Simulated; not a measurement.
# Simulated STM of Nb(110)-(2x2)-Na surface alloy, part 3 of 4

Aim: Tersoff-Hamann images and vacuum spectra of Nb(110)-(2x2)-Na surface alloy.

Plane-wave DFT, PBEsol, built-in PAW (the session's first sound run).

So far, work function, upper face (eV): step 2 (relaxing the slab) 3.21; step 3 (images and spectra) 3.20.

### Step 4. Another functional: hamiltonian.xc = "lda"

This step: plane-wave DFT, LDA, built-in PAW; Tersoff-Hamann images, but for the change named below.

The geometry is kept and the functional is LDA; other changes against the main runs: but for the change named below files.

File input.yaml:

```yaml
crystal:
  lattice:
    - [5.715767665, 0.0, 0.0]
    - [1.9052558883, 5.3888774341, 0.0]
    - [0.0, 0.0, 24.3323571337]
  atoms:
    - { symbol: Nb, position: [0.0, 0.0, 0.3493290828] }
    - { symbol: Nb, position: [0.0, 0.5, 0.3493290828] }
    - { symbol: Nb, position: [0.5, 0.0, 0.3493290828] }
    - { symbol: Nb, position: [0.5, 0.5, 0.3493290828] }
    - { symbol: Nb, position: [0.25, 0.25, 0.4452282333] }
    - { symbol: Nb, position: [0.25, 0.75, 0.4452282333] }
    - { symbol: Nb, position: [0.75, 0.25, 0.4452282333] }
    - { symbol: Nb, position: [0.75, 0.75, 0.4452282333] }
    - { symbol: Nb, position: [0.0029329854, 0.0029329854, 0.5372139798] }
    - { symbol: Nb, position: [-0.0006805325, 0.5006805325, 0.5433845635] }
    - { symbol: Nb, position: [0.5006805325, -0.0006805325, 0.5433845635] }
    - { symbol: Nb, position: [0.4970670146, 0.4970670146, 0.5372139798] }
    - { symbol: Nb, position: [0.25, 0.25, 0.629859262] }
    - { symbol: Nb, position: [0.25, 0.75, 0.6219489546] }
    - { symbol: Nb, position: [0.75, 0.25, 0.6219489546] }
    - { symbol: Na, position: [0.75, 0.75, 0.689129058] }
kpoints:
  mp_grid: { grid: [12, 12, 1] }
hamiltonian:
  xc: lda
scf:
  occupations: { method: fermi_dirac, width: 0.05 }
  convergence: { dr2_threshold: 1.0e-09 }
  n_extra_bands: 31
efield:
  axis: 3
  dipole_correction: true
  ramp_position: 0.97
  ramp_width: 0.06
output:
  band_densities: [{ e_range: [-0.5, 0] }, { e_range: [0, 0.5] }]
  write_potential: true
  write_density: true
  volumetric_format: npy
```

Started as:

```console
> dft run input.yaml --threads 4 --pin off --max-ram 12288MiB --backend cpu --events-out ev --progress --plain --runs-dir out
```

Numbers of over 12 decimals in the logs are rounded to 6 here.

What it wrote:

```text
[...]
Crystal: 16 atoms, lattice volume = 749.475 Å³
Basis set: ecut = 420 eV, 14665 PW (Γ)
Bands: 133, of which v1, the nominal top of the filled ones, is band 102 counted from 1 (101 counted from 0)
Symmetry: 4 space group operations
[...]
k-points: 43 of 144
[...]
SCF iter   1: F=—  HF=-68095.896194 eV  |F-HF|=—  |Δ(HF+E_count)|=         —  Δρ=1.00e-2  dr2=1.19e1  ethr=1.77e-3  p=0.214 e·Å  D=5.18e-2 V/Å  ΔV_dip=-1.26 eV  dr2_dipole=3.50e-2  V_vac-E_F(+/−)=3.90/5.16 eV  ⟨swp⟩=8.7  Hψ=25564  notcnv=0  defer=308
[...]
SCF iter  10: F=-68095.436608 eV  HF=-68095.436608 eV  |F-HF|=1.46e-11  |Δ(HF+E_count)|=   5.40e-9  Δρ=3.04e-7  dr2=9.90e-10  ethr=1.00e-12  p=0.247 e·Å  D=5.96e-2 V/Å  ΔV_dip=-1.45 eV  dr2_dipole=1.07e-10  V_vac-E_F(+/−)=3.35/4.80 eV  ⟨swp⟩=17.4  Hψ=22876  notcnv=0
SCF 1 converged in 10 iterations: F = -68095.436608 eV  dr2 = 9.90e-10
[...]
SCF converged after 10 iterations
Free energy (F): -68095.436608 eV
[...]
Internal energy: -68095.268969 eV  (E = F + TS)
E sigma→0 (E₀):  -68095.352788 eV
Entropy (-TS):   -0.167638 eV (-10.477 meV/atom)
Fermi energy:    4.071897 eV
Dipole field:    D = 0.059588 V/Å  (p = 0.246805 e·Å, saw-weighted, corrected)
Work function:   Φ+ = 3.3485 eV   Φ− = 4.7984 eV
[...]
--- Band table (eV; the first three rows and the last of 43) ---
  k-point 0: bands = [... 98 lower, 4.1765, 4.2025, 4.2989, 4.4082, 4.7093, 5.0114, 5.2897, 5.4291, ... 27 higher]
  k-point 1: bands = [... 98 lower, 4.0920, 4.1384, 4.3043, 4.3451, 4.6232, 5.0153, 5.2043, 5.3715, ... 27 higher]
  k-point 2: bands = [... 98 lower, 3.9557, 4.0155, 4.1885, 4.2822, 4.4724, 4.9146, 4.9958, 5.1356, ... 27 higher]
  k-point 42: bands = [... 98 lower, 3.7616, 4.0513, 4.1221, 4.1623, 4.2145, 4.2379, 4.2408, 4.2501, ... 27 higher]
--- Band densities, each state counted as filled ---
  window                                       electrons  max residual (eV)  cut levels
  e_range: [-0.5, 0]                           11.763889             4.8e-6           0
  e_range: [0, 0.5]                             8.013889             2.8e-4           0
```

Wall time 1.9 min (4 threads of Intel Xeon Platinum 8488C (Sapphire Rapids), shared host); peak memory 5.2 GiB; 7.6 min of CPU time.

Numbers from this step:

- energy at zero smearing: -68095.3528 eV
- work function, upper face: 3.348 eV
- work function, lower face: 4.798 eV
- dipole along the normal: 0.2468 e·Å
- decay constant at -0.5 V: 0.9888 Å⁻¹
- decay constant at +0.5 V: 0.9398 Å⁻¹
- step between the vacuum levels: -1.450 eV

Tip height over the top atom over a1 and a2. Constant current at the density 3.516e-05 e/Å^3, sample bias -0.5 V.

Values in Å, 12 rows by 16 columns, each cell a mean:
```
3.50 3.48 3.47 3.46 3.46 3.48 3.49 3.51 3.54 3.55 3.56 3.57 3.56 3.55 3.54 3.52
3.52 3.50 3.48 3.47 3.47 3.48 3.50 3.52 3.55 3.56 3.58 3.58 3.58 3.58 3.56 3.54
3.53 3.51 3.49 3.47 3.47 3.48 3.50 3.52 3.54 3.57 3.58 3.59 3.59 3.59 3.58 3.56
3.54 3.52 3.49 3.48 3.47 3.47 3.49 3.51 3.53 3.55 3.57 3.58 3.59 3.59 3.58 3.56
3.53 3.51 3.49 3.48 3.46 3.46 3.47 3.49 3.51 3.53 3.55 3.57 3.57 3.57 3.57 3.56
3.52 3.50 3.49 3.47 3.46 3.46 3.46 3.47 3.49 3.51 3.53 3.54 3.55 3.55 3.55 3.54
3.50 3.49 3.47 3.46 3.45 3.45 3.45 3.46 3.47 3.48 3.49 3.50 3.51 3.52 3.51 3.51
3.48 3.47 3.46 3.45 3.44 3.44 3.44 3.45 3.46 3.47 3.47 3.48 3.49 3.49 3.49 3.48
3.46 3.45 3.45 3.44 3.44 3.44 3.44 3.45 3.46 3.46 3.47 3.47 3.47 3.47 3.47 3.47
3.45 3.45 3.44 3.44 3.44 3.45 3.45 3.46 3.47 3.48 3.48 3.48 3.48 3.47 3.47 3.46
3.46 3.45 3.44 3.44 3.45 3.46 3.47 3.48 3.49 3.50 3.50 3.50 3.50 3.49 3.48 3.47
3.48 3.46 3.45 3.45 3.46 3.47 3.48 3.50 3.52 3.53 3.53 3.54 3.53 3.52 3.51 3.49
```
Columns: a1 from 0 to 0.95; rows upwards: a2 from 0 to 0.95.

Tip height over the top atom over a1 and a2. Constant current at the density 4.904e-05 e/Å^3, sample bias +0.5 V.

Values in Å, 12 rows by 16 columns, each cell a mean:
```
3.53 3.52 3.50 3.49 3.48 3.48 3.48 3.49 3.50 3.52 3.53 3.54 3.55 3.55 3.55 3.54
3.54 3.53 3.51 3.50 3.50 3.50 3.50 3.51 3.52 3.53 3.54 3.55 3.56 3.56 3.56 3.55
3.54 3.53 3.52 3.51 3.51 3.51 3.52 3.53 3.54 3.55 3.55 3.56 3.56 3.56 3.56 3.55
3.53 3.52 3.51 3.50 3.50 3.51 3.52 3.53 3.54 3.55 3.56 3.56 3.56 3.55 3.55 3.54
3.51 3.50 3.49 3.49 3.49 3.50 3.51 3.52 3.54 3.55 3.55 3.56 3.55 3.54 3.53 3.52
3.49 3.47 3.47 3.46 3.47 3.48 3.49 3.51 3.53 3.54 3.54 3.55 3.54 3.53 3.52 3.50
3.47 3.45 3.44 3.43 3.44 3.45 3.46 3.48 3.50 3.52 3.53 3.53 3.53 3.52 3.50 3.49
3.45 3.44 3.42 3.41 3.41 3.42 3.44 3.46 3.48 3.50 3.51 3.51 3.51 3.51 3.49 3.48
3.45 3.43 3.42 3.40 3.40 3.41 3.42 3.44 3.47 3.48 3.50 3.50 3.51 3.50 3.49 3.48
3.47 3.45 3.43 3.41 3.41 3.41 3.42 3.44 3.46 3.48 3.49 3.50 3.51 3.51 3.50 3.49
3.49 3.47 3.45 3.44 3.43 3.42 3.43 3.45 3.47 3.48 3.50 3.51 3.52 3.52 3.52 3.51
3.51 3.49 3.48 3.46 3.45 3.45 3.45 3.46 3.48 3.50 3.51 3.53 3.54 3.54 3.54 3.53
```
Columns: a1 from 0 to 0.95; rows upwards: a2 from 0 to 0.95.

The work function comes to 3.35 eV, +0.15 eV from the first level.

### Step 5. Another functional: hamiltonian.xc = "r2scan"

This step: plane-wave DFT, r2SCAN, built-in PAW; Tersoff-Hamann images, but for the change named below.

The geometry is kept and the functional is r2SCAN; other changes against the main runs: but for the change named below files and cutoff 420 → 500.

Changes to input.yaml since step 4:

```diff
@@ -25,3 +25,3 @@
 hamiltonian:
-  xc: lda
+  xc: r2scan
 scf:
```

What it wrote:

```text
[...]
Crystal: 16 atoms, lattice volume = 749.475 Å³
Basis set: ecut = 500 eV, 19021 PW (Γ), exchange–correlation on 180×180×720 points (64 copies of the dense FFT grid, shifted against one another)
Bands: 133, of which v1, the nominal top of the filled ones, is band 102 counted from 1 (101 counted from 0)
Symmetry: 4 space group operations
[...]
k-points: 43 of 144
[...]
SCF iter   1: F=—  HF=-69934.371859 eV  |F-HF|=—  |Δ(HF+E_count)|=         —  Δρ=1.08e-2  dr2=1.26e1  dr2_τ=3.04e-1  ethr=1.77e-3  p=0.214 e·Å  D=5.18e-2 V/Å  ΔV_dip=-1.26 eV  dr2_dipole=2.20e-2  V_vac-E_F(+/−)=3.61/4.87 eV  ⟨swp⟩=8.8  Hψ=26531  notcnv=0  defer=356
[...]
SCF iter  12: F=-69933.944914 eV  HF=-69933.944914 eV  |F-HF|=5.82e-11  |Δ(HF+E_count)|=   1.78e-9  Δρ=1.09e-7  dr2=3.39e-10  dr2_τ=1.61e-11  ethr=1.00e-12  p=0.251 e·Å  D=6.05e-2 V/Å  ΔV_dip=-1.47 eV  dr2_dipole=7.30e-11  V_vac-E_F(+/−)=3.18/4.65 eV  ⟨swp⟩=15.9  Hψ=21821  notcnv=0
SCF 1 converged in 12 iterations: F = -69933.944914 eV  dr2 = 3.39e-10
[...]
SCF converged after 12 iterations
Free energy (F): -69933.944914 eV
[...]
Internal energy: -69933.786248 eV  (E = F + TS)
E sigma→0 (E₀):  -69933.865581 eV
Entropy (-TS):   -0.158666 eV (-9.917 meV/atom)
Fermi energy:    4.270840 eV
Dipole field:    D = 0.060517 V/Å  (p = 0.250654 e·Å, saw-weighted, corrected)
Work function:   Φ+ = 3.1752 eV   Φ− = 4.6477 eV
[...]
--- Band table (eV; the first three rows and the last of 43) ---
  k-point 0: bands = [... 98 lower, 4.3645, 4.3848, 4.5418, 4.5807, 4.8981, 5.3380, 5.4955, 5.7590, ... 27 higher]
  k-point 1: bands = [... 98 lower, 4.2877, 4.3291, 4.5175, 4.5445, 4.8179, 5.3334, 5.4106, 5.6588, ... 27 higher]
  k-point 2: bands = [... 98 lower, 4.1876, 4.2228, 4.3682, 4.5022, 4.6885, 5.1832, 5.2043, 5.3609, ... 27 higher]
  k-point 42: bands = [... 98 lower, 3.9262, 4.2732, 4.3286, 4.3787, 4.4661, 4.4677, 4.5059, 4.5074, ... 27 higher]
--- Band densities, each state counted as filled ---
  window                                       electrons  max residual (eV)  cut levels
  e_range: [-0.5, 0]                           11.402778             3.8e-6           0
  e_range: [0, 0.5]                             7.305556             1.1e-4           0
```

The job ended after 3.3 min (4 threads; peak memory 7.7 GiB).

Numbers from this step:

| Item | Value |
| --- | --- |
| energy at zero smearing | -69933.8656 eV |
| work function, upper face | 3.175 eV |
| work function, lower face | 4.648 eV |
| dipole along the normal | 0.2507 e·Å |
| decay constant at -0.5 V | 0.9834 Å⁻¹ |
| decay constant at +0.5 V | 0.9324 Å⁻¹ |
| step between the vacuum levels | -1.473 eV |

Tip height over the top atom over a1 and a2. Constant current at the density 3.387e-05 e/Å^3, sample bias -0.5 V.

Ten even steps from '0' (3.45 Å) to '9' (3.56 Å):
```
54322222344567777777665
55432223345677888888776
65433223445678889998876
65443333456678899999887
76543333456778999999987
76543333456778999999987
76543333455778999999987
76543333445678899999887
76543323345677889998887
65443222344567788888877
65432222234556777777776
54332212223455667776665
44322111122344555666554
33211101112234445555444
32110000011223344444433
22100000011222333333332
21100000001122233333222
21100000011222333333222
21100000012223333333322
22110000112334444444332
32211111123344555554443
43221112234455666665554
44322222334566777776655
```
Columns: a1 from 0 to 0.978; rows upwards: a2 from 0 to 0.978.

Tip height over the top atom over a1 and a2. Constant current at the density 4.599e-05 e/Å^3, sample bias +0.5 V.

Ten even steps from '0' (3.438 Å) to '9' (3.536 Å):
```
99877654433344556789999
99987765544444456678999
99998776655544455677899
99998877766655555567789
88988888777665555556778
78888888888776555555667
67788888888887665555566
66677888999988766555555
55666778899998876555445
44555677899999887655444
33444567789999988765444
33333456778999998766543
32222234578899998876543
32111123457789998876543
32110012345778898877654
42100001234677888887654
43210000123567788887765
54310000012456788888776
65421000012345678888877
76532110112345678889987
87654321112345667899998
98765432222334567889999
99876544333334566789999
```
Columns: a1 from 0 to 0.978; rows upwards: a2 from 0 to 0.978.

The work function comes to 3.18 eV, -0.02 eV from the first level.

### Step 6. A changed input

This step: plane-wave DFT, PBEsol, built-in PAW; Tersoff-Hamann images.

A run with a changed input: it repeats the earlier run that gave the images with kpoints.mp_grid.grid from [12, 12, 1] to [3, 3, 1]; its output block differs too.

Changes to input.yaml since step 5:

```diff
@@ -23,5 +23,5 @@
 kpoints:
-  mp_grid: { grid: [12, 12, 1] }
+  mp_grid: { grid: [3, 3, 1] }
 hamiltonian:
-  xc: r2scan
+  xc: pbesol
 scf:
```

What it wrote:

```text
[...]
Crystal: 16 atoms, lattice volume = 749.475 Å³
Basis set: ecut = 420 eV, 14665 PW (Γ)
Bands: 133, of which v1, the nominal top of the filled ones, is band 102 counted from 1 (101 counted from 0)
Symmetry: 4 space group operations
[...]
k-points: 4 of 9
[...]
SCF iter   1: F=—  HF=-68898.569514 eV  |F-HF|=—  |Δ(HF+E_count)|=         —  Δρ=1.04e-2  dr2=1.50e1  ethr=1.77e-3  p=0.214 e·Å  D=5.18e-2 V/Å  ΔV_dip=-1.26 eV  dr2_dipole=5.73e-2  V_vac-E_F(+/−)=3.69/4.95 eV  ⟨swp⟩=9.5  Hψ=2583  notcnv=0  defer=21
[...]
SCF iter  11: F=-68898.049382 eV  HF=-68898.049382 eV  |F-HF|=7.28e-11  |Δ(HF+E_count)|=   2.55e-9  Δρ=2.11e-7  dr2=7.55e-10  ethr=1.00e-12  p=0.251 e·Å  D=6.06e-2 V/Å  ΔV_dip=-1.47 eV  dr2_dipole=1.90e-10  V_vac-E_F(+/−)=3.15/4.62 eV  ⟨swp⟩=16.0  Hψ=2133  notcnv=0
SCF 1 converged in 11 iterations: F = -68898.049382 eV  dr2 = 7.55e-10
[...]
SCF converged after 11 iterations
Free energy (F): -68898.049382 eV
[...]
Internal energy: -68897.881754 eV  (E = F + TS)
E sigma→0 (E₀):  -68897.965568 eV
Entropy (-TS):   -0.167628 eV (-10.477 meV/atom)
Fermi energy:    4.252027 eV
Dipole field:    D = 0.060614 V/Å  (p = 0.251056 e·Å, saw-weighted, corrected)
Work function:   Φ+ = 3.1469 eV   Φ− = 4.6218 eV
[...]
--- Band table (eV) ---
  k-point 0: bands = [... 98 lower, 4.3126, 4.3616, 4.4750, 4.5671, 4.8688, 5.1978, 5.4367, 5.5939, ... 27 higher]
  k-point 1: bands = [... 98 lower, 3.9480, 4.0510, 4.0531, 4.2254, 4.2733, 4.4825, 4.5160, 4.6007, ... 27 higher]
  k-point 2: bands = [... 98 lower, 4.1325, 4.1436, 4.2355, 4.2839, 4.3525, 4.3945, 4.4779, 4.7045, ... 27 higher]
  k-point 3: bands = [... 98 lower, 3.5921, 3.6808, 3.7920, 3.8008, 4.0211, 4.0407, 4.0818, 4.3777, ... 27 higher]
--- Band densities, each state counted as filled ---
  window                                       electrons  max residual (eV)  cut levels
  e_range: [-0.5, 0]                           10.666667             3.6e-6           0
  e_range: [0, 0.5]                             8.444444             2.1e-4           0
```

The job ended after 11 s (4 threads; peak memory 2 GiB).

```csv
quantity,this run,earlier run,difference
"work function, upper face (eV)",3.147,3.200,-0.053
"work function, lower face (eV)",4.622,4.652,-0.030
dipole along the normal (e·Å),0.2511,0.2472,0.0038
decay constant at -0.5 V (Å⁻¹),0.9759,0.9658,0.010
"corrugation at -0.5 V, setpoint from 3.5 Å (Å)",0.3020,0.1401,0.16
decay constant at +0.5 V (Å⁻¹),0.9590,0.9152,0.044
"corrugation at +0.5 V, setpoint from 3.5 Å (Å)",0.1500,0.1323,0.018
```

What moves beyond 0.01 in its unit (for the dipole 0.5 % and 5e-5 e·Å, for corrugations under 0.1 Å a tenth of their size): corrugation at -0.5 V, setpoint from 3.5 Å (+0.162 Å), work function, upper face (-0.0526 eV), decay constant at +0.5 V (+0.0438 Å⁻¹), dipole along the normal (+0.00383 e·Å) and work function, lower face (-0.0301 eV), among others.

The change shows in the results, which are not taken further.

(Part 3 of 4 ends here.)

[Logs are printed without paths, hosts, clocks, repeated set-up lines and the standing remarks that a program may print on its own settings, such as how far it seeks lower states.]

[Hosts, paths, dates, database ids (printed as entryN), source tags and the programs' standing remarks are cut or masked in the printed files.]
